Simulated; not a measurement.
# GaH3 (model cell, started as ReO3 type): a soft mode frozen in

Wanted: the energy along a soft mode of GaH3 (model cell, started as ReO3 type) and the structure at the end.

Method: DFT LDA, scalar-relativistic, plane waves, PAW.

The structure was built from a prototype and need not be the compound's stable phase.

### 1. Set-up

It takes space group Pm-3m (No. 221, cubic). Conventional cell: a = 3.438 Å, b = 3.438 Å, c = 3.438 Å, α = 90.00°, β = 90.00°, γ = 90.00°. Ga has 6 H at 1.72 Å nearest. H has 2 Ga at 1.72 Å nearest. Farther neighbours are not listed.

### 2. The dispersion

The cell comes from relaxations at this level that are not shown. Stability and thermal properties need the whole zone. Linear response on a 2×2×2 q mesh gives force constants as far as a supercell of that size would.

input.yaml reads:

```yaml
crystal:
  lattice:
    - [3.4375096482, 0.0, 0.0]
    - [0.0, 3.4375096482, 0.0]
    - [0.0, 0.0, 3.4375096482]
  atoms:
    - { symbol: Ga, position: [0.0, 0.0, 0.0] }
    - { symbol: H, position: [0.5, 0.0, 0.0] }
    - { symbol: H, position: [0.0, 0.5, 0.0] }
    - { symbol: H, position: [0.0, 0.0, 0.5] }
kpoints:
  mp_grid: { grid: [10, 10, 10] }
hamiltonian:
  xc: lda
scf:
  occupations: { method: methfessel_paxton, width: 0.15 }
output:
  eigenvalues: true
phonons:
  method: dfpt
  qmesh: [2, 2, 2]
  temperatures: { t_max: 1000, t_step: 50 }
  qpath:
    path:
      - [[0.0, 0.0, 0.0], [0.0, 0.5, 0.0], [0.5, 0.5, 0.0], [0.0, 0.0, 0.0], [0.5, 0.5, 0.5], [0.0, 0.5, 0.0]]
      - [[0.5, 0.5, 0.5], [0.5, 0.5, 0.0]]
    npoints: 10
```

Launch:

```sh
$ dft run input.yaml --threads 4 --pin off --max-ram 7168MiB --backend cpu --events-out ev --progress --plain --runs-dir out
```

Numbers of over 12 decimals in the logs are rounded to 6 here.

The program printed:

```text
Engine: dft, aarch64-unknown-linux-gnu
Pseudopotentials: kind: paw
Pseudopotential: Ga, paw, valence charge 13, recommended cutoff 420 eV (normal), Ga.paw
Pseudopotential: H, paw, valence charge 1, recommended cutoff 420 eV (normal), H.paw
Functional definition: SPW92
  exchange = slater_x
  correlation = pw_c
Crystal: 4 atoms, lattice volume = 40.619 Å³
Basis set: ecut = 420 eV, 751 PW (Γ), exchange–correlation on 48×48×48 points (8 copies of the dense FFT grid, shifted against one another)
Bands: 12, of which v1, the nominal top of the filled ones, is band 8 counted from 1 (7 counted from 0)
Symmetry: 48 space group operations
k-points: 56 of 1000
Non-local potential: Ga, projectors of the file, l = 0: 2, l = 1: 2, l = 2: 3, l = 3: 1
Non-local potential: H, projectors of the file, l = 0: 2, l = 1: 1
PAW form: soft (Blöchl's): semilocal exchange-correlation on the pseudo side does not see the compensation charge
PAW frozen core: Ga, regenerated for the run's functional, and the local potential with it (the file was generated under x = pbe(κ = 0.804, μ = 0.219515), c = pbe(β = 0.066725))
PAW one-centre angular grid: Ga, 590 points (default); XC on 64 Gauss nodes
PAW one-centre angular grid: H, 110 points (default); XC on 64 Gauss nodes
Initial density: superposition of atomic densities (neutral atoms: chi_scale 0, normalization atom), corrected by the library's trained network
Initial wavefunctions: pseudopotential atomic-orbital guess
Functional: x = slater, c = lda
SCF iter   1: F=—  HF=-3752.891585 eV  |F-HF|=—  |Δ(HF+E_count)|=         —  Δρ=1.66e-2  dr2=6.55e-2  ethr=1.77e-3  ⟨swp⟩=4.9  Hψ=3632  notcnv=0
preconditioner: auto → none  [metal: Δε(μ)=0.081 eV  Ē_g=17.168 eV  σ=0.150 eV  W_gap=0.42  n_scr=6 (ndim 8)  ℏωp=23.3 eV  f_vac=0.140  D(μ)=0.41/eV (n_scr^D=0)  sad-step TF]
SCF iter   2: F=—  HF=-3752.874496 eV  |F-HF|=—  |Δ(HF+E_count)|=   1.71e-2  S|Δr|=    0.00e0  Δρ=8.67e-3  dr2=1.99e-2  ethr=4.09e-4  ⟨swp⟩=1.0  Hψ=1120  notcnv=0
SCF iter   3: F=—  HF=-3752.868895 eV  |F-HF|=—  |Δ(HF+E_count)|=   5.60e-3  S|Δr|=    0.00e0  Δρ=8.76e-4  dr2=2.46e-4  ethr=1.24e-4  ⟨swp⟩=2.0  Hψ=835  notcnv=0
SCF iter   4: F=—  HF=-3752.868797 eV  |F-HF|=—  |Δ(HF+E_count)|=   9.79e-5  S|Δr|=    0.00e0  Δρ=5.41e-4  dr2=6.09e-5  ethr=1.54e-6  ⟨swp⟩=2.0  Hψ=1118  notcnv=0
SCF iter   5: F=—  HF=-3752.868782 eV  |F-HF|=—  |Δ(HF+E_count)|=   1.45e-5  S|Δr|=    0.00e0  Δρ=1.47e-4  dr2=5.24e-6  ethr=3.81e-7  ⟨swp⟩=2.0  Hψ=960  notcnv=0
SCF iter   6: F=—  HF=-3752.868774 eV  |F-HF|=—  |Δ(HF+E_count)|=   7.74e-6  S|Δr|=    0.00e0  Δρ=2.58e-5  dr2=2.40e-7  ethr=3.28e-8  ⟨swp⟩=2.0  Hψ=977  notcnv=0
SCF iter   7: F=—  HF=-3752.868781 eV  |F-HF|=—  |Δ(HF+E_count)|=   6.79e-6  S|Δr|=    0.00e0  Δρ=3.45e-6  dr2=3.01e-9  ethr=1.50e-9  ⟨swp⟩=2.0  Hψ=1117  notcnv=0
SCF iter   8: F=—  HF=-3752.868781 eV  |F-HF|=—  |Δ(HF+E_count)|=   1.11e-9  S|Δr|=    0.00e0  Δρ=2.13e-7  dr2=1.11e-11  ethr=1.88e-11  ⟨swp⟩=2.1  Hψ=1097  notcnv=0
SCF iter   9: F=-3752.868781 eV  HF=-3752.868781 eV  |F-HF|=1.36e-12  |Δ(HF+E_count)|=  4.55e-12  S|Δr|=    0.00e0  Δρ=1.36e-8  dr2=3.90e-14  ethr=1.00e-12  ⟨swp⟩=5.1  Hψ=2566  notcnv=0
SCF 1 converged in 9 iterations: F = -3752.868781 eV  dr2 = 3.90e-14
  greatest PAW one-centre occupation: 0.995 electrons in one spin orbital (limit 2), on the Ga atom at site 0 (counted from 0), in its partial waves of l = 2
Initial density: read from a saved state, or passed on in memory by an earlier SCF of this step, an earlier step, the calling program or the single point that the run made first
iter 1 solved again at ethr=3.09e-7 eV; its pass at ethr=3.10e-3 eV (dr2=4.94e-5 eV) is discarded
SCF iter   1: F=—  HF=-3752.868783 eV  |F-HF|=—  |Δ(HF+E_count)|=         —  Δρ=6.83e-7  dr2=1.44e-10  ethr=3.09e-7  ⟨swp⟩=2.6  Hψ=5275  notcnv=0
eigensolver tolerance schedule: the retry pair's looser diagonalisation over-reported the residual by 341948.60 of it (diagonalisation noise at an unbounded share of the residual, at the tolerance the schedule requests for it); recorded, not acted on — ethr = c·dr2/N_el stays at c = 1.0e-1
preconditioner: auto → none  [metal: Δε(μ)=0.079 eV  Ē_g=17.121 eV  σ=0.150 eV  W_gap=0.40  n_scr=6 (ndim 8)  ℏωp=23.3 eV  f_vac=0.119  D(μ)=0.61/eV (n_scr^D=0)]
SCF iter   2: F=—  HF=-3752.868781 eV  |F-HF|=—  |Δ(HF+E_count)|=   1.47e-6  S|Δr|=    0.00e0  Δρ=6.56e-7  dr2=1.42e-10  ethr=1.00e-12  ⟨swp⟩=3.6  Hψ=1548  notcnv=0
SCF iter   3: F=—  HF=-3752.868781 eV  |F-HF|=—  |Δ(HF+E_count)|=  7.64e-11  S|Δr|=    0.00e0  Δρ=3.10e-7  dr2=3.25e-11  ethr=1.00e-12  ⟨swp⟩=2.1  Hψ=966  notcnv=0
SCF iter   4: F=—  HF=-3752.868781 eV  |F-HF|=—  |Δ(HF+E_count)|=  7.28e-12  S|Δr|=    0.00e0  Δρ=1.97e-7  dr2=1.25e-11  ethr=1.00e-12  ⟨swp⟩=1.0  Hψ=672  notcnv=0
SCF iter   5: F=-3752.868781 eV  HF=-3752.868781 eV  |F-HF|=4.55e-12  |Δ(HF+E_count)|=  4.55e-12  S|Δr|=    0.00e0  Δρ=1.01e-7  dr2=3.17e-12  ethr=1.00e-12  ⟨swp⟩=2.0  Hψ=1343  notcnv=0
SCF 2 converged in 5 iterations: F = -3752.868781 eV  dr2 = 3.17e-12
phonons: the bands overlap, so this run is a metal and interpolates without the dipole-dipole term. If the crystal is really an insulator or semiconductor, its LO-TO splitting is missing
NSCF: frozen V_eff on 56 k-points
NSCF: frozen V_eff on 216 k-points
DFPT response loops at q = (0, 0, 0) (fractional): preconditioner auto → Kerker (q_TF=auto, 2.336 Å⁻¹) (partly filled bands, converged f_vac=0.119); β = 1.00, the filter's whole step (`scf.mixing.beta` (0.50) is not read by the response loops under this deck's `scf.mixing.preconditioner`; to damp them name `kerker` or `kerker_dos`, under which they read `scf.mixing.beta`, and type it under 1.00, their step now; both keys bind the ground state too); Broyden in place of MSR1
NSCF: frozen V_eff on 432 k-points
DFPT response loops at q = (0, 0, -0.5) (fractional): mixed as the last ones told, above
NSCF: frozen V_eff on 432 k-points
DFPT response loops at q = (0, -0.5, -0.5) (fractional): mixed as the last ones told, above
NSCF: frozen V_eff on 432 k-points
DFPT response loops at q = (-0.5, -0.5, -0.5) (fractional): mixed as the last ones told, above
SCF converged after 9 iterations
Stability not checked: this state was not tested for a lower state beside it, because cold or Methfessel-Paxton smearing, or corrected tetrahedra, fill the levels in a way that the test cannot read (fill_not_monotonic; see scf.lower_state_search)
Free energy (F): -3752.868781 eV
Harris-Foulkes:  -3752.868781 eV  (|F-HF|=1.36e-12)
Internal energy: -3752.869206 eV  (E = F + TS)
E sigma→0 (E₀):  -3752.868887 eV
Entropy (-TS):   0.000425 eV (0.106 meV/atom)
Fermi energy:    2.677622 eV
--- Per-component energies (eV) ---
  E_band       = -130.667089
  E_kinetic    = 155.542334
  E_local      = -2365.166145  (includes V_loc(G=0)·N_el)
  E_nonlocal   = 431.042380
  E_hartree    = 1078.046407
  E_xc         = -94.610916
  E_vxc        = -92.313161  (∫ρ·V_xc dr)
  E_paw        = -1914.312936  (= ΣΔE_a)
  E_vpaw       = -415.861394  (= ΣTr[D̂ρ^β])
  E_aug_tail   = -0.003922  (compensation charges beyond the density's cutoff)
  E_ewald      = -1045.134887
  E_core_change = 1.728480  (= ΣΔE_core)
  E_smearing   = 0.000425  (= −TS)
  E_closure    = -0.000000  (closes the sum)
  Σ components = -3752.868781   (vs F -3752.868781, Δ=0.00e0)
--- Band table (eV; the first three rows and the last of 56) ---
  k-point 0: bands = [... 4 lower, -11.7468, -7.6830, 3.0475, 3.0475, 6.7330, 6.7330, 6.7330, 10.4778]
  k-point 1: bands = [... 4 lower, -11.7466, -7.5783, 2.2120, 3.0815, 6.8274, 6.8274, 7.2538, 11.0709]
  k-point 2: bands = [... 4 lower, -11.7461, -7.2675, 0.6359, 3.1742, 7.0944, 7.0944, 8.0274, 12.6381]
  k-point 55: bands = [... 4 lower, -11.8042, -1.4046, -1.4046, -1.4046, -0.0864, 8.4196, 8.4196, 8.4196]
--- Phonons (Γ-DFPT): 3 representative perturbations + reference (Σ response iterations 11) ---
  ASR residual: 2.723e-6 → 0.000e0 eV/Å²; symmetrization residual: 1.768e-6 eV/Å²
  ASR residual per site (eV/Å²): 2.72e-6 1.02e-6 1.02e-6 1.02e-6
  Γ frequencies (cm⁻¹): 0.00 0.00 0.00 345.44 345.44 345.44 473.17 473.17 473.17 1674.14 1674.14 1674.14
--- Phonons (arbitrary-q DFPT): 4 irreducible q on the 2×2×2 mesh ---
  q = [0.0000, 0.0000, 0.0000] (star 1, of the zone-centre solve; hermiticity 3.64e-7, symmetrization 8.51e-13): -0.00 -0.00 0.00 345.44 345.44 345.44 473.17 473.17 473.17 1674.14 1674.14 1674.14
  q = [0.0000, 0.0000, -0.5000] (star 3, 7 solved perturbations in 1332 linear systems a pass and spin channel, the states on 216 of 1000 k-point pairs; hermiticity 1.75e-7, symmetrization 6.77e-11): 61.65 61.65 222.18 414.04 414.04 503.09 601.55 601.55 645.87 1511.32 1656.59 1656.59
  q = [0.0000, -0.5000, -0.5000] (star 3, 7 solved perturbations in 1332 linear systems a pass and spin channel, the states on 216 of 1000 k-point pairs; hermiticity 1.88e-7, symmetrization 4.65e-10): -121.25 74.26 228.87 228.87 580.01 580.01 606.59 606.59 797.84 1038.25 1638.35 1741.67
  q = [-0.5000, -0.5000, -0.5000] (star 1, 3 solved perturbations in 468 linear systems a pass and spin channel, the states on 216 of 1000 k-point pairs; hermiticity 1.73e-9, symmetrization 8.65e-10): -69.40 -69.40 -69.40 246.36 246.36 246.36 762.39 762.39 762.39 1277.46 1277.46 1835.87
  sum rule: each row above includes the acoustic sum rule's correction from the zone centre's row sums; it moved no ω² by more than (0.53 cm⁻¹)²
  mesh force constants: q→R imaginary residual 3.21e-43; ASR residual 2.723e-6 → 0.000e0 eV/Å²; symmetrization residual 1.421e-14 eV/Å²
  interpolated dispersion: 62 rows × 12 modes
  density of states and harmonic sums: on the 18×18×18 q-mesh, interpolated from the force constants of a 2×2×2 supercell (no non-analytic term)
  largest difference from the sums on the solved wave vectors: F 1.22e-1 eV, S 2.14e-4 and C_V 9.20e-5 eV/K
  zero-point energy: 0.508221 eV/cell   skipped modes (ω ≤ 0): 28, of them read as no rigid motion or as one in doubt: 25 (5.658e-2 modes/cell left out, lowest -121.25 cm⁻¹)   left out of the sums: 4.76e-3 of the cell's modes: C_V's classical limit lies that fraction below 3 k_B per atom; for a crystal, a wire or a layer, F and S can be off by more, and a phonons.interpolated_qmesh denser along its periods is the remedy for the sampling
```

Wall time 29 s (4 threads of Arm Neoverse V2, shared host); peak memory 0.55 GiB.

Numbers from this step:

```
volume per atom                                         : 10.15 Å³
gap on the k-mesh                                       : 0 eV
sum-rule residual before enforcement                    : 2.72e-6 eV/Å²
lowest frequency on the path                            : -121.2 cm⁻¹
point group                                             : m-3m
highest frequency on the path or at a solved wavevector : 1836 cm⁻¹
highest optical mode at the zone centre (no LO-TO term) : 1674 cm⁻¹
lowest optical zone-centre mode                         : 345.4 cm⁻¹
lowest mode on the q mesh (acoustic modes at Γ apart)   : -121.2 cm⁻¹
```

Frequencies (cm⁻¹) solved at each irreducible wavevector; negative means imaginary. Frequencies by wavevector, by row:

| q in reciprocal lattice units | star | mode 1 | mode 2 | mode 3 | mode 4 | mode 10 | mode 11 | mode 12 |
| --- | --- | --- | --- | --- | --- | --- | --- | --- |
| 0 0 0 | 1 | 0 | 0 | 0 | 345.4 | 1674 | 1674 | 1674 |
| 0 0 -0.5 | 3 | 61.6 | 61.6 | 222.2 | 414 | 1511 | 1657 | 1657 |
| 0 -0.5 -0.5 | 3 | -121.2 | 74.3 | 228.9 | 228.9 | 1038 | 1638 | 1742 |
| -0.5 -0.5 -0.5 | 1 | -69.4 | -69.4 | -69.4 | 246.4 | 1278 | 1278 | 1836 |

Interpolated from a 2×2×2 q mesh, rough between the solved points. The phonon branches at the labelled points (cm⁻¹):

```
    point  branch 1  branch 2  branch 3  branch 4  branch 9  branch 10  branch 11  branch 12
        Γ         0         0         0       345       473       1674       1674       1674
  halfway        49        49       153       397       528       1598       1666       1666
        X        62        62       222       414       646       1511       1657       1657
  halfway        70       159       221       307       753       1265       1648       1727
        M      -121        74       229       229       798       1038       1638       1742
  halfway        62       137       167       356       676       1419       1657       1720
        Γ         0         0         0       345       473       1674       1674       1674
  halfway       150       150       176       361       676       1441       1441       1795
        R       -69       -69       -69       246       762       1278       1278       1836
  halfway       163       174       222       289       751       1270       1463       1805
        X        62        62       222       414       646       1511       1657       1657
jump to R       -69       -69       -69       246       762       1278       1278       1836
  halfway       -99       179       230       230       780       1164       1434       1818
        M      -121        74       229       229       798       1038       1638       1742
```

Symmetry leaves 4 wavevectors to solve. The lowest mode among them, the acoustic zeros apart, lies at q = (0, -0.5, -0.5) and is imaginary, 121.2i cm⁻¹, so the energy falls along it.

### 3. The mode frozen in, largest atomic shift 0 Å

The mode followed lies at q = (0, -0.5, -0.5) with frequency 121.2i cm⁻¹, the softest among the wavevectors solved. At small amplitude the distorted cell has space group no. 127 by a symmetry search on the positions. The undistorted cell that holds it gives the zero of energy on the same k mesh.

System of this step: GaH3 (model cell, started as ReO3 type). The structure is cubic, space group Pm-3m (No. 221). The conventional cell has a = 3.438 Å, b = 3.438 Å, c = 3.438 Å, α = 90.00°, β = 90.00°, γ = 90.00°. Nearest to Ga lie 6 H at 1.72 Å. H has 2 Ga at 1.72 Å nearest. H has 2 Ga at 1.72 Å nearest. Farther neighbours are not listed.

input.yaml reads:

```yaml
crystal:
  lattice:
    - [-3.4375096482, 0.0, 0.0]
    - [0.0, -3.4375096482, -3.4375096482]
    - [0.0, -3.4375096482, 3.4375096482]
  atoms:
    - { symbol: Ga, position: [0.0, 0.0, 0.0] }
    - { symbol: Ga, position: [0.0, 0.5, 0.5] }
    - { symbol: H, position: [0.5, 0.0, 0.0] }
    - { symbol: H, position: [0.5, 0.5, 0.5] }
    - { symbol: H, position: [1.0, 0.25, 0.25] }
    - { symbol: H, position: [1.0, 0.75, 0.75] }
    - { symbol: H, position: [0.0, 0.25, 0.75] }
    - { symbol: H, position: [0.0, 0.75, 0.25] }
kpoints:
  mp_grid: { grid: [10, 6, 6] }
hamiltonian:
  xc: lda
scf:
  occupations: { method: methfessel_paxton, width: 0.15 }
output:
  forces: true
  stress: true
  eigenvalues: true
```

The program printed:

```text
[...]
Crystal: 8 atoms, lattice volume = 81.238 Å³
Basis set: ecut = 420 eV, 1535 PW (Γ)
Bands: 24, of which v1, the nominal top of the filled ones, is band 16 counted from 1 (15 counted from 0)
Symmetry: 32 space group operations
[...]
k-points: 60 of 360
[...]
k-point 0: bands = [... 12 lower, -2.0241, -2.0241, 3.0467, 3.0558, 6.5134, 6.7276, 6.7300, 6.7300, ... 4 higher]
  k-point 1: bands = [... 12 lower, -1.8268, -1.3350, 2.2484, 2.7378, 6.6026, 6.8590, 6.8855, 7.7946, ... 4 higher]
  k-point 2: bands = [... 12 lower, -1.2467, -0.2286, 0.8977, 1.9281, 6.6084, 7.2379, 7.2750, 8.4660, ... 4 higher]
  k-point 59: bands = [... 12 lower, -2.0347, -2.0347, -2.0236, -2.0236, 6.5107, 6.5107, 8.4947, 8.4947, ... 4 higher]
[key lines of the parts left out:]
SCF converged after 7 iterations
Free energy (F): -7505.751721 eV
Fermi energy:    2.725914 eV
P = ⅓ Tr σ = -0.1442 GPa (-1.442 kbar)
```

It took 1.5 s on 4 threads; peak memory 0.39 GiB; 5.3 s of CPU time.

This step gave:

```
pressure                         : -0.1442 GPa
energy from the undistorted cell : 0 meV/atom
```

The run ends at a pressure of -0.14 GPa.

### 4. The mode frozen in, largest atomic shift 0.22 Å

The atoms are moved along the unstable eigenvector, the largest shift by 0.22 Å, with the cell fixed.

input.yaml, the sections that differ from step 3:

```yaml
crystal:
  lattice:
    - [-3.4375096482, 0.0, 0.0]
    - [0.0, -3.4375096482, -3.4375096482]
    - [0.0, -3.4375096482, 3.4375096482]
  atoms:
    - { symbol: Ga, position: [0.0, 0.0, 0.0] }
    - { symbol: Ga, position: [0.0, 0.5, 0.5] }
    - { symbol: H, position: [0.5, 0.0, 0.0] }
    - { symbol: H, position: [0.5, 0.5, 0.5] }
    - { symbol: H, position: [1.0, 0.2180000898, 0.2819999102] }
    - { symbol: H, position: [1.0, 0.7819999102, 0.7180000898] }
    - { symbol: H, position: [0.0, 0.2819999102, 0.7819999102] }
    - { symbol: H, position: [0.0, 0.7180000898, 0.2180000898] }
# kpoints, hamiltonian, scf, output: as in step 3
```

The program printed:

```text
[...]
Crystal: 8 atoms, lattice volume = 81.238 Å³
Basis set: ecut = 420 eV, 1535 PW (Γ)
Bands: 24, of which v1, the nominal top of the filled ones, is band 16 counted from 1 (15 counted from 0)
Symmetry: 16 space group operations
[...]
k-points: 60 of 360
[...]
k-point 0: bands = [... 12 lower, -1.9147, -1.9147, 2.7903, 3.0023, 6.6536, 6.6536, 6.7334, 6.8472, ... 4 higher]
  k-point 1: bands = [... 12 lower, -1.7228, -1.2722, 2.1328, 2.6876, 6.5570, 6.7521, 6.8650, 7.9983, ... 4 higher]
  k-point 2: bands = [... 12 lower, -1.1603, -0.2272, 0.9145, 1.8814, 6.6013, 7.2441, 7.2508, 8.4706, ... 4 higher]
  k-point 59: bands = [... 12 lower, -2.0442, -2.0442, -1.9957, -1.9957, 6.4916, 6.4916, 8.3523, 8.3523, ... 4 higher]
[key lines of the parts left out:]
SCF converged after 7 iterations
Free energy (F): -7505.755229 eV
Fermi energy:    2.692394 eV
P = ⅓ Tr σ = -1.0170 GPa (-10.170 kbar)
```

Elapsed: 1.6 s, on 4 threads; peak memory 0.4 GiB.

Numbers from this step:

- pressure: -1.017 GPa
- energy from the undistorted cell: -0.455 meV/atom

The energy, extrapolated to zero smearing, is -0.46 meV/atom against the undistorted cell.

The run ends at a pressure of -1.02 GPa, with forces up to 0.0028 eV/Å.

### 5. Energy along the mode, all amplitudes (two of the runs are shown above)

An imaginary frequency means negative curvature, so the energy should fall and then rise again as anharmonic terms take over.

Numbers from this step:

| Item | Value |
| --- | --- |
| depth at the lowest point sampled | 0.455 meV/atom |
| largest atomic shift at that point | 0.22 Å |

The energy from the parent by largest atomic shift:

```csv
largest atomic shift (Å),energy from the parent (meV/atom)
0.000,0
0.040,-0.035
0.080,-0.132
0.140,-0.335
0.220,-0.455
0.320,0.25
0.450,4.15
```

Displacement at unit largest shift by atom:

| atom | x (Å) | y (Å) | z (Å) | size |
| --- | --- | --- | --- | --- |
| Ga1 | 0.00 | 0.00 | 0.00 | 0.00 |
| Ga2 | 0.00 | 0.00 | 0.00 | 0.00 |
| H3 | 0.00 | 0.00 | 0.00 | 0.00 |
| H4 | 0.00 | 0.00 | 0.00 | 0.00 |
| H5 | 0.00 | 0.00 | 1.00 | 1.00 |
| H6 | 0.00 | 0.00 | -1.00 | 1.00 |
| H7 | 0.00 | -1.00 | 0.00 | 1.00 |
| H8 | 0.00 | 1.00 | 0.00 | 1.00 |

The lowest of the steps tried is at 0.22 Å, 0.455 meV/atom below the parent; the bottom of the well need not coincide with a step.

(Continued in part 2 of 2.)

[Logs are printed without paths, hosts, clocks, repeated set-up lines and the standing remarks that a program may print on its own settings, such as how far it seeks lower states.]

[Hosts, paths, dates, database ids (printed as entryN), source tags and the programs' standing remarks are cut or masked in the printed files.]
